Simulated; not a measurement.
TeWS (2H monolayer (Janus)), computed twice by G0W0.

The cell holds 3 atoms: 1 W, 1 S and 1 Te. Its edges and angles: a = 3.317 Å, b = 3.317 Å, c = 30.000 Å, α = 90.0°, β = 90.0°, γ = 120.0°. Vacuum lies along c.

```xyz
3
Lattice="3.3167 0.0000 0.0000 -1.6584 2.8724 0.0000 0.0000 0.0000 30.0000" Properties=species:S:1:pos:R:3
W     0.0000    1.9149   15.2142
S     1.6584    0.9575   16.6911
Te    1.6584    0.9575   13.3089
```

The structure was relaxed with PBEsol. The runs that relaxed it are not among those shown. Spin-orbit coupling is left out unless a run names it.

The first (start PBEsol, 6×6×1 mesh, 91 empty bands, screening to 27 eV, PAW set soft_1 files; 4 threads of Arm Neoverse V2, shared host) gave, on its mesh: starting gap 1.37 eV, G0W0 gap 2.07 eV, mean of 1 + 4πα/V (set by the cell height) 3.42, 19 s.

The second changes empty bands from 91 to 1017 and screening cutoff (eV) from 27.0 to 135.0. What does it give?

It gave: starting gap 1.37 eV, G0W0 gap 2.09 eV, mean of 1 + 4πα/V (set by the cell height) 3.32, 25 min. The G0W0 gap moves by +0.02 eV, +0.00 eV from the start and +0.02 eV from the correction. Σc changes by −0.71 eV at the valence top and −0.69 eV at the conduction bottom, and Σx − Vxc between them by +0.00 eV.

Limits: not at the basis limit; coarse mesh for a sheet; no spin-orbit coupling.

[Paths, hosts, dates, memory and timing lines, banners, echoed tables and standing remarks are left out of the program output.]

[Logs are printed without paths, hosts, clocks, repeated set-up lines and the standing remarks that a program may print on its own settings, such as how far it seeks lower states.]

[Runs of the session that timed out or met a known fault of the program may be left out.]

[Cells called generated may have been cut or substituted from an entry of the Crystallography Open Database or the Materials Project.]

[Hosts, paths, dates, database ids (printed as entryN), source tags and the programs' standing remarks are cut or masked in the printed files.]
